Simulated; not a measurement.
## P_C (+1) in a 54-atom cell of SiC (F-43m)

Aim: the structure, spin and electronic states of P_C in SiC (F-43m) with charge +1. The model is a cell of 54 host atoms with 1 C taken out and 1 P put in.

Calculated with an electronic-structure code; plane-wave PAW DFT, r2SCAN, HSE06 and PBE0; relaxation and single points of a defect supercell at fixed charge in a uniform background.

**1. Set-up**

The cell holds 54 atoms: 27 Si, 26 C and 1 P. Its edges and angles: a = 9.242 Å, b = 9.242 Å, c = 9.242 Å, α = 60.0°, β = 60.0°, γ = 60.0°. It derives from SiC (space group F-43m). Nearest the centre at fractional (0.417, 0.417, 0.417): P28 at 0.00 Å, Si29 at 1.89 Å, Si33 at 1.89 Å, Si45 at 1.89 Å, Si27 at 1.89 Å, C46 at 3.08 Å, C34 at 3.08 Å, C44 at 3.08 Å. The cell carries charge +1.

Coordinates:

```xyz
54
Lattice="0.0000 6.5349 6.5349 6.5349 0.0000 6.5349 6.5349 6.5349 0.0000" Properties=species:S:1:pos:R:3 pbc="T T T"
Si    0.0000    0.0000    0.0000
C     1.0891    1.0891    1.0891
Si    2.1783    2.1783    0.0000
C     3.2674    3.2674    1.0891
Si    4.3566    4.3566    0.0000
C     5.4457    5.4457    1.0891
Si    2.1783    0.0000    2.1783
C     3.2674    1.0891    3.2674
Si    4.3566    2.1783    2.1783
C     5.4457    3.2674    3.2674
Si    6.5349    4.3566    2.1783
C     7.6240    5.4457    3.2674
Si    4.3566    0.0000    4.3566
C     5.4457    1.0891    5.4457
Si    6.5349    2.1783    4.3566
C     7.6240    3.2674    5.4457
Si    8.7132    4.3566    4.3566
C     9.8023    5.4457    5.4457
Si    0.0000    2.1783    2.1783
C     1.0891    3.2674    3.2674
Si    2.1783    4.3566    2.1783
C     3.2674    5.4457    3.2674
Si    4.3566    6.5349    2.1783
C     5.4457    7.6240    3.2674
Si    2.1783    2.1783    4.3566
C     3.2674    3.2674    5.4457
Si    4.3566    4.3566    4.3566
P     5.4457    5.4457    5.4457
Si    6.5349    6.5349    4.3566
C     7.6240    7.6240    5.4457
Si    4.3566    2.1783    6.5349
C     5.4457    3.2674    7.6240
Si    6.5349    4.3566    6.5349
C     7.6240    5.4457    7.6240
Si    8.7132    6.5349    6.5349
C     9.8023    7.6240    7.6240
Si    0.0000    4.3566    4.3566
C     1.0891    5.4457    5.4457
Si    2.1783    6.5349    4.3566
C     3.2674    7.6240    5.4457
Si    4.3566    8.7132    4.3566
C     5.4457    9.8023    5.4457
Si    2.1783    4.3566    6.5349
C     3.2674    5.4457    7.6240
Si    4.3566    6.5349    6.5349
C     5.4457    7.6240    7.6240
Si    6.5349    8.7132    6.5349
C     7.6240    9.8023    7.6240
Si    4.3566    4.3566    8.7132
C     5.4457    5.4457    9.8023
Si    6.5349    6.5349    8.7132
C     7.6240    7.6240    9.8023
Si    8.7132    8.7132    8.7132
C     9.8023    9.8023    9.8023
```

The host's dielectric constants go in as inputs: 7.06 for the electrons alone, 10.43 with the ions, computed on the host (DFPT, PBEsol, on the r2SCAN cell), and a cell off the functional's own equilibrium shifts the ionic part.

The cell's shortest repeat is 9.2 Å.

**2. Relaxation, r2SCAN**

Random displacements of about 0.05 Å break the site symmetry at the start, so that the relaxation can reach a distorted minimum if there is one. Forces are taken on a 2×2×2 shifted mesh. The cell holds 1 electron fewer than the neutral one, with a uniform background that keeps it neutral on the whole.

Input file qp1.relax/input.yaml:

```yaml
crystal:
  lattice:
    - [0.0, 2.17829624, 2.17829624]
    - [2.17829624, 0.0, 2.17829624]
    - [2.17829624, 2.17829624, 0.0]
  atoms:
    - { symbol: Si, position: [0.0, 0.0, 0.0] }
    - { symbol: C, position: [0.25, 0.25, 0.25] }
  supercell: [3, 3, 3]
  defects: [{ substitution: { at: 27, symbol: P } }]
total_charge: 1
basis:
  ecutwfc: 500
  xc_grid: 2
hamiltonian:
  xc: r2scan
  pseudopotentials: { kind: paw, paw: { folder: soft_1 } }
kpoints:
  mp_grid: { grid: [2, 2, 2], shift: [0.5, 0.5, 0.5] }
scf:
  occupations: { method: fixed }
  max_iter: 100
output:
  forces: true
  charged_corrections:
    epsilon: 7.06
    static_epsilon: 10.43
    defect_position: [0.416667, 0.416667, 0.416667]
relax:
  f_tol: 0.02
  max_steps: 60
  random_displacement: { amplitude: 0.05, seed: 6163 }
checkpoint:
  write: "../qp1.relax.run"
  compress: false
  write_wavefunctions: true
  write_every: 100000
```

On the command line:

```
$ dft run input.yaml --threads 8 --pin off --max-ram 18841MiB --backend cpu --events-out ev --progress --plain --runs-dir out
```

Numbers of over 12 decimals in the logs are rounded to 6 here.

Log:

```text
[... repeated set-up lines and file paths are left out, and long positions are rounded to six places ...]
Engine: dft, aarch64-unknown-linux-gnu
Pseudopotentials: kind: paw
Pseudopotential: Si, paw, valence charge 4, recommended cutoff 500 eV (meta_gga), soft_1/Si.paw
Pseudopotential: C, paw, valence charge 4, recommended cutoff 500 eV (meta_gga), soft_1/C.paw
Pseudopotential: P, paw, valence charge 5, recommended cutoff 500 eV (meta_gga), soft_1/P.paw
Functional definition: r2SCAN
  parameter k0 = 0.174
  parameter k1 = 0.065
  parameter a1 = 4.9479
  exchange = r2scan_x(k0 = k0, k1 = k1, a1 = a1)
  correlation = r2scan_c
Crystal: 54 atoms, lattice volume = 558.142 Å³
Basis set: ecut = 500 eV, 14163 PW (Γ), exchange–correlation on 144×144×144 points (8 copies of the dense FFT grid, shifted against one another)
Bands: 162, of which v1, the nominal top of the filled ones, is band 108 counted from 1 (107 counted from 0)
Symmetry: 1 space group operations
k-points: 4 of 8 (time reversal used)
Non-local potential: Si, projectors of the file, l = 0: 2, l = 1: 2, l = 2: 1
Non-local potential: C, projectors of the file, l = 0: 2, l = 1: 2, l = 2: 1
Non-local potential: P, projectors of the file, l = 0: 2, l = 1: 2, l = 2: 1
PAW form: soft (Blöchl's): semilocal exchange-correlation on the pseudo side does not see the compensation charge
PAW frozen core: Si, regenerated for the run's functional (the file was generated under x = pbe(κ = 0.804, μ = 0.219515), c = pbe(β = 0.066725))
PAW frozen core: C, regenerated for the run's functional (the file was generated under x = pbe(κ = 0.804, μ = 0.219515), c = pbe(β = 0.066725))
PAW frozen core: P, regenerated for the run's functional (the file was generated under x = pbe(κ = 0.804, μ = 0.219515), c = pbe(β = 0.066725))
PAW one-centre angular grid: Si, 302 points (default); XC on 160 Gauss nodes
PAW one-centre angular grid: C, 302 points (default); XC on 219 of its mesh's 2255 points in the sphere
PAW one-centre angular grid: P, 302 points (default); XC on 160 Gauss nodes
Initial density: superposition of atomic densities (chi_scale 0.1, normalization cell, long waves kept (reshape's long-wave potential 0.10 eV rms))
Initial wavefunctions: pseudopotential atomic-orbital guess
Functional: x = r2scan, c = r2scan; τ floored in thin density (d = 2e-4 eV/Å³)
SCF iter   1: F=—  HF=-24607.179831 eV  |F-HF|=—  |Δ(HF+E_count)|=         —  Δρ=1.34e-1  dr2=1.24e2  dr2_τ=1.37e1  ethr=3.10e-3  ⟨swp⟩=6.0  Hψ=2329  notcnv=0  defer=202
preconditioner: auto → Resta (q_TF=auto, 2.329 Å⁻¹)  ε∞=3.9  [insulator: Δε(μ)=3.407 eV  Ē_g=13.539 eV  n_scr=112 (ndim 8)  ℏωp=23.1 eV  f_vac=0.000  ε∞_Penn≈3.9]
SCF iter   2: F=—  HF=-24576.174438 eV  |F-HF|=—  |Δ(HF+E_count)|=    3.10e1  Δρ=5.02e-2  dr2=1.32e1  dr2_τ=1.43e0  ethr=3.10e-3  ⟨swp⟩=3.8  Hψ=1532  notcnv=0  defer=206
SCF iter   3: F=—  HF=-24576.870818 eV  |F-HF|=—  |Δ(HF+E_count)|=   6.96e-1  Δρ=1.89e-2  dr2=1.35e0  dr2_τ=4.64e-2  ethr=3.10e-3  ⟨swp⟩=2.2  Hψ=1026  notcnv=0  defer=207
SCF iter   4: F=—  HF=-24577.124211 eV  |F-HF|=—  |Δ(HF+E_count)|=   2.53e-1  Δρ=1.89e-3  dr2=1.43e-2  dr2_τ=1.83e-3  ethr=6.25e-4  ⟨swp⟩=3.5  Hψ=915  notcnv=0  defer=208
SCF iter   5: F=—  HF=-24577.125678 eV  |F-HF|=—  |Δ(HF+E_count)|=   1.47e-3  Δρ=5.28e-4  dr2=1.73e-3  dr2_τ=2.20e-4  ethr=6.61e-6  ⟨swp⟩=3.0  Hψ=962  notcnv=0  defer=208
SCF iter   6: F=—  HF=-24577.125480 eV  |F-HF|=—  |Δ(HF+E_count)|=   1.98e-4  Δρ=1.49e-4  dr2=1.30e-4  dr2_τ=1.53e-5  ethr=8.00e-7  ⟨swp⟩=2.0  Hψ=1003  notcnv=0  defer=208
SCF iter   7: F=-24577.125492 eV  HF=-24577.125491 eV  |F-HF|=1.62e-6  |Δ(HF+E_count)|=   1.09e-5  Δρ=3.34e-5  dr2=4.71e-6  dr2_τ=2.29e-7  ethr=4.63e-9  ⟨swp⟩=4.0  Hψ=2651  notcnv=0
SCF 1 converged in 7 iterations: F = -24577.125492 eV  dr2 = 4.71e-6
  greatest PAW one-centre occupation: 0.823 electrons in one spin orbital (limit 2), on the P atom at site 27 (counted from 0), in its partial waves of l = 0
relax step   1: F+E_penalty+E_count = -24577.12549218 eV  Δ(F+E_penalty+E_count) = +0.000e0 eV  max|allowed force component| = 6.647e0 eV/Å  Δτ_max = 0.0000 Å  (7 SCF iters, dr2 threshold 1.00e-5 eV, accepted)
[... the SCF cycles and remarks between the steps are left out from here to the last step ...]
relax step   2: F+E_penalty+E_count = -24581.76946112 eV  Δ(F+E_penalty+E_count) = -4.644e0 eV  max|allowed force component| = 1.273e0 eV/Å  Δτ_max = 0.1960 Å  (6 SCF iters, dr2 threshold 1.00e-4 eV, accepted)
relax step   3: F+E_penalty+E_count = -24582.31140305 eV  Δ(F+E_penalty+E_count) = -5.419e-1 eV  max|allowed force component| = 4.961e-2 eV/Å  Δτ_max = 0.0474 Å  (5 SCF iters, dr2 threshold 1.00e-4 eV, accepted)
relax step   4: F+E_penalty+E_count = -24582.31140532 eV  Δ(F+E_penalty+E_count) = -2.265e-6 eV  max|allowed force component| = 4.933e-2 eV/Å  Δτ_max = 0.0000 Å  (4 SCF iters, accepted)
SCF iter   1: F=—  HF=-24582.312242 eV  |F-HF|=—  |Δ(HF+E_count)|=         —  Δρ=2.13e-4  dr2=3.41e-4  dr2_τ=1.87e-4  ethr=2.55e-6  ⟨swp⟩=5.0  Hψ=1209  notcnv=0  defer=207
SCF iter   2: F=—  HF=-24582.312217 eV  |F-HF|=—  |Δ(HF+E_count)|=   2.50e-5  Δρ=1.15e-4  dr2=7.12e-5  dr2_τ=5.20e-7  ethr=1.58e-7  ⟨swp⟩=2.8  Hψ=1069  notcnv=0  defer=207
SCF iter   3: F=—  HF=-24582.311986 eV  |F-HF|=—  |Δ(HF+E_count)|=   2.31e-4  Δρ=2.03e-5  dr2=1.52e-6  dr2_τ=8.44e-8  ethr=3.30e-8  ⟨swp⟩=2.0  Hψ=768  notcnv=0  defer=207
SCF iter   4: F=-24582.311987 eV  HF=-24582.311987 eV  |F-HF|=2.53e-8  |Δ(HF+E_count)|=   6.39e-7  Δρ=4.30e-6  dr2=8.49e-8  dr2_τ=5.61e-9  ethr=4.63e-11  ⟨swp⟩=4.0  Hψ=2713  notcnv=0
SCF 5 converged in 4 iterations: F = -24582.311987 eV  dr2 = 8.49e-8
relax step   5: F+E_penalty+E_count = -24582.31198682 eV  Δ(F+E_penalty+E_count) = -5.815e-4 eV  max|allowed force component| = 4.319e-3 eV/Å  Δτ_max = 0.0027 Å  (4 SCF iters, accepted)
NSCF: frozen V_eff on 4 k-points
the band table was solved once a step of the walk had ended and its energy, with any forces and stress, was formed, with the checks that follow a solve (3831 applications of the Hamiltonian). They found nothing against the state; [...]
iter 1 solved again at ethr=3.93e-11 eV; its pass at ethr=3.10e-3 eV (dr2=8.50e-8 eV) is discarded
SCF iter   1: F=—  HF=-24582.311987 eV  |F-HF|=—  |Δ(HF+E_count)|=         —  Δρ=4.30e-6  dr2=8.49e-8  dr2_τ=5.61e-9  ethr=3.93e-11  ⟨swp⟩=1.0  Hψ=1812  notcnv=0
SCF iter   2: F=-24582.311987 eV  HF=-24582.311987 eV  |F-HF|=1.49e-8  |Δ(HF+E_count)|=   2.37e-8  Δρ=2.63e-6  dr2=2.99e-8  dr2_τ=6.25e-10  ethr=3.93e-11  ⟨swp⟩=3.2  Hψ=1529  notcnv=0
SCF 6 converged in 2 iterations: F = -24582.311987 eV  dr2 = 2.99e-8
NSCF: frozen V_eff on 4 k-points
the band table was solved once a step of the walk had ended and its energy, with any forces and stress, was formed, with the checks that follow a solve (2473 applications of the Hamiltonian). They found nothing against the state; [...]
SCF converged after 2 iterations
Free energy (F): -24582.311987 eV
Harris-Foulkes:  -24582.311987 eV  (|F-HF|=1.49e-8)
Internal energy: -24582.311987 eV  (E = F + TS)
E sigma→0 (E₀):  -24582.311987 eV
Fermi energy:    9.486119 eV
--- Per-component energies (eV) ---
  E_band       = 719.603831
  E_kinetic    = 3601.299788
  E_local      = -2512.155608  (includes V_loc(G=0)·N_el)
  E_nonlocal   = 1199.371045
  E_hartree    = 859.186470
  E_xc         = -2759.246816
  E_vxc        = -3180.124193  (∫ρ·V_xc dr)
  E_paw        = -17203.625327  (= ΣΔE_a)
  E_vpaw       = -254.240954  (= ΣTr[D̂ρ^β])
  E_aug_tail   = 0.000391  (compensation charges beyond the density's cutoff)
  E_vtau       = 147.080633  (kinetic-family band-sum trace: ∫τ·v_τ [+ j·A + Jᵃ·Aᵃ] dr)
  E_ewald      = -7764.343273
  E_core_change = -2.798657  (= ΣΔE_core)
  E_smearing   = -0.000000  (= −TS)
  E_closure    = -0.000000  (closes the sum)
  E_deformation_potential = 18.294961  (in the stress; not in F)
  Σ components = -24582.311987   (vs F -24582.311987, Δ=0.00e0)
--- Forces (eV/Å), atoms counted from 1 ---
  atom   1  Si     0.00134604     0.00112212     0.00135231
  atom   2  C     -0.00193393    -0.00037610    -0.00152896
  [... 24 atoms left out ...]
  atom  27  Si    -0.00354143    -0.00423222    -0.00280299
  atom  28  P      0.00334366     0.00259976     0.00260483
  atom  29  Si    -0.00090617    -0.00056283    -0.00081333
  atom  30  C     -0.00054149    -0.00155893    -0.00086889
  [... 1 atom left out ...]
  atom  32  C      0.00120587    -0.00076080     0.00137091
  atom  33  Si    -0.00028164    -0.00022110    -0.00117075
  atom  34  C     -0.00043956     0.00109583    -0.00050468
  [... 5 atoms left out ...]
  atom  40  C      0.00034868     0.00049363     0.00009051
  [... 4 atoms left out ...]
  atom  45  Si     0.00002880    -0.00116461    -0.00145228
  atom  46  C      0.00107343    -0.00036598    -0.00118914
  [... 8 atoms left out ...]
  max |Σ_I F_I| component: 2.41e-3 eV/Å
--- Charged-cell corrections in eV (Makov–Payne, q = +1.000 e, ε = 10.430) ---
  F (periodic)     = -24582.311987  (uncorrected; the corrections below are reported, never added to it)
  E_corr1          = +0.242156  (monopole, q²α_M/2εL)
  F Makov-Payne    = -24582.069831  (F + E_corr1; no measured alignment; for a localised charge, not one spread in a band: unchecked)
  no potential alignment in this run, which stands beside a crystal: run the host's input off dft write-host-input, and read the two finished runs by dft place-levels (neither reads a slab, a wire or a sheet, whose cell leaves a vacuum)
--- Band table (eV) ---
  k-point 0: bands = ["-6.5741", "-5.4769", "-4.8195", "-4.8194", [... 154 left out ...] "17.9685", "18.0109", "18.4520", "18.4587"]
  k-point 1: bands = ["-6.2054", "-5.8322", "-5.4679", "-5.1410", [... 154 left out ...] "18.1908", "18.2019", "18.2213", "18.3337"]
  [... further k-points left out ...]
--- Relaxed structure (5 steps of the walk, 5 accepted, 0 SCFs on fresh bases) ---
  F+E_penalty+E_count = -24582.31198682 eV   max|allowed force component| = 4.319e-3 eV/Å
  atoms:
    - { symbol: Si, position: [-0.000304, 0.000143, 0.000258] }
    - { symbol: C, position: [0.083132, 0.083597, 0.083718] }
    [... 24 atoms left out ...]
    - { symbol: Si, position: [0.322548, 0.322984, 0.323122] }
    - { symbol: P, position: [0.416405, 0.416838, 0.416990] }
    - { symbol: Si, position: [0.322563, 0.323011, 0.698578] }
    - { symbol: C, position: [0.416840, 0.417284, 0.753564] }
    [... 1 atom left out ...]
    - { symbol: C, position: [0.416807, 0.753454, 0.079689] }
    - { symbol: Si, position: [0.322562, 0.698426, 0.323145] }
    - { symbol: C, position: [0.416828, 0.753438, 0.417402] }
    [... 5 atoms left out ...]
    - { symbol: C, position: [0.753013, 0.079552, 0.417387] }
    [... 4 atoms left out ...]
    - { symbol: Si, position: [0.697992, 0.323012, 0.323150] }
    - { symbol: C, position: [0.752995, 0.417284, 0.417406] }
    [... 8 atoms left out ...]
```

Run time: 66 s. Hardware: 8 threads of Arm Neoverse V1, shared host; peak memory 2.8 GiB; 8.5 min of CPU time.

Relaxation path:

| step | energy less that of the first step (eV) | largest force component (eV/Å) |
| --- | --- | --- |
| 1 | 0.0000 | 6.6473 |
| 2 | -4.6440 | 1.2729 |
| 3 | -5.1859 | 0.0496 |
| 4 | -5.1859 | 0.0493 |
| 5 | -5.1865 | 0.0043 |

The atoms that moved most (Å, from the sites as typed, ahead of the random displacement, the mean shift of all atoms taken out):

| atom | dx | dy | dz | length |
| --- | --- | --- | --- | --- |
| Si27 | -0.138 | -0.138 | -0.138 | 0.239 |
| Si29 | 0.138 | 0.138 | -0.138 | 0.238 |
| Si45 | -0.138 | 0.138 | 0.137 | 0.238 |
| Si33 | 0.137 | -0.138 | 0.137 | 0.238 |
| C46 | 0.005 | 0.024 | 0.024 | 0.034 |
| C30 | 0.024 | 0.024 | 0.005 | 0.034 |
| C34 | 0.024 | 0.005 | 0.024 | 0.034 |
| C24 | -0.005 | 0.024 | -0.024 | 0.034 |

The largest force component ends at 0.0043 eV/Å, within the tolerance of 0.02 eV/Å. The energy fell by 5.19 eV, counted from the randomly displaced start.

Neighbours of P28 at the end:

| atom | distance (Å) |
| --- | --- |
| Si27 | 2.125 |
| Si45 | 2.125 |
| Si29 | 2.125 |
| Si33 | 2.125 |
| C26 | 3.113 |
| C10 | 3.113 |
| C22 | 3.113 |
| C44 | 3.114 |
| C40 | 3.114 |
| C24 | 3.114 |
| C12 | 3.114 |
| C32 | 3.114 |
| C16 | 3.114 |
| C30 | 3.115 |
| C34 | 3.115 |
| C46 | 3.115 |

[end of part 1 of 2]

[Logs are printed without paths, hosts, clocks, repeated set-up lines and the standing remarks that a program may print on its own settings, such as how far it seeks lower states.]

[Hosts, paths, dates, database ids (printed as entryN), source tags and the programs' standing remarks are cut or masked in the printed files.]

[A defect's name tells the site on which it was built; relaxed atoms can leave that site.]

[For some hosts the program warned that the k-mesh of the response run may be too coarse for force constants and the static dielectric constant; such warnings are not shown here.]
